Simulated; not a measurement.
## Pb2C (model cell, started as cuprite), mode at q = (0, -0.5, -0.5) of 278.5i cm⁻¹, pattern of space group no. 16: energy from the parent against largest atomic shift, fitted and tested on a withheld row

System: Pb2C (model cell, started as cuprite), mode at q = (0, -0.5, -0.5) of 278.5i cm⁻¹, pattern of space group no. 16, 4 C and 8 Pb in the cell. Cell as run: a = 5.312, b = 7.512, c = 7.512 Å, angles 90.0, 90.0, 90.0°, 12 atoms. From the study “What Pb2C (model cell, started as cuprite) distorts into”.

Method: DFT PBEsol, scalar-relativistic, plane waves, PAW. Settings shared by all rows: cutoff 420 eV, Methfessel-Paxton occupations, smearing width 0.15 eV. Each path keeps the symmetry of its pattern, so a lower phase may lie along a pattern not tried. Spin-orbit coupling is left out, which can matter for the heavy elements here. The starting cell was built on a prototype and not taken from a measurement, so the phase need not exist.

Results; the value marked ? is withheld:

| largest atomic shift (Å) | energy from the parent (meV/atom) |
| --- | --- |
| 0 | 0.00 |
| 0.04 | -1.22 |
| 0.08 | -3.92 |
| 0.14 | -8.89 |
| 0.22 | ? |
| 0.32 | -3.61 |
| 0.45 | 44.56 |

What energy from the parent should the row at largest atomic shift = 0.22 Å hold? Fit a suitable law to the other rows.

**Law.** Measured from the parent, where it is zero, the energy is expanded in even powers of the amplitude, as for a mode whose two signs are alike. In symbols, E = c2 u² + c4 u⁴ + c6 u⁶, with energy from the parent in meV/atom.

**Fit.** Least squares on 5 rows gives c2 = -593.643, c4 = 6922.68 and c6 = -14343.1.

| largest atomic shift (Å) | computed | fit | computed − fit |
| --- | --- | --- | --- |
| 0.04 | -1.22 | -0.932 | -0.288 |
| 0.08 | -3.92 | -3.520 | -0.400 |
| 0.14 | -8.89 | -9.084 | 0.194 |
| 0.32 | -3.61 | -3.600 | -0.010 |
| 0.45 | 44.56 | 44.559 | 0.001 |

The quadratic term is negative, so the parent is unstable along this mode; the fit's minimum lies at u = 0.226 Å, 14.2 meV/atom down.

**Prediction.** At largest atomic shift = 0.22 Å the law predicts -14.142 meV/atom. The computed value is -12.75 meV/atom, 1.392 above the prediction (9.8 % of it). The row lies between fitted rows, so this is an interpolation. The miss is 5.9 times the rms residual of the fit, 0.237.

So the prediction fails: the law follows the fitted rows but not this one.

Wall times in the study that this comes from, which may hold more runs than are used here (PBEsol, Pb2C, cutoff 420 eV), all on 8 threads of Arm Neoverse V2, shared host:

| run | atoms | k-mesh | q-mesh | runs | wall time |
| --- | --- | --- | --- | --- | --- |
| SCF | 6 | 4×4×4 | – | 1 | 1.3 s |
| cell relaxation | 6 | 6×6×6 | – | 3 | 2.9 to 6.1 s each |
| DFPT phonons | 6 | 6×6×6 | 2×2×2 | 1 | 89 s |
| SCF | 12 | 6×4×4 | – | 22 | 3.8 to 9.8 s each |
| cell relaxation | 12 | 6×4×4 | – | 2 | 82 s to 1.8 min each |

[Hosts, paths, dates, database ids (printed as entryN), source tags and the programs' standing remarks are cut or masked in the printed files.]
